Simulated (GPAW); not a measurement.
Records of electronic-structure calculations.

```xyz
5
Lattice="2.700 0.000 0.000 1.350 2.338 0.000 0.000 0.000 24.540" Properties=species:S:1:pos:R:3 subject="S/Ru(0001): work function by functional and basis" method="GPAW, PAW setups; slab in vacuum (and 2 further levels or steps)" program="GPAW 26.7.0" settings_of_one_run="mode pw, cutoff 400 eV, PBE, k mesh (13, 13), fermi-dirac smearing, smearing width 0.1 eV, nbands 160, dipole on, probe 5.8 Å" cost="9 runs, 57 min in all on 1 thread of Arm Neoverse V2, shared host (the runs of this entry)" notes="The in-plane lattice was kept as typed, which isn’t the functional’s own and leaves some strain; spin-orbit coupling and temperature are left out." work_function_upper_and_lower_face="4.429 and 5.096 eV" dipole_along_the_normal="0.0233 e Å"
Ru    2.700    1.559    8.000
Ru    0.000    0.000   10.138
Ru    2.700    1.559   12.268
Ru    0.000    0.000   14.522
S     2.700    1.559   16.275
```

[Logs are printed without paths, hosts, clocks, repeated set-up lines and the standing remarks that a program may print on its own settings, such as how far it seeks lower states.]

[Hosts, paths, dates, database ids (printed as entryN), source tags and the programs' standing remarks are cut or masked in the printed files.]
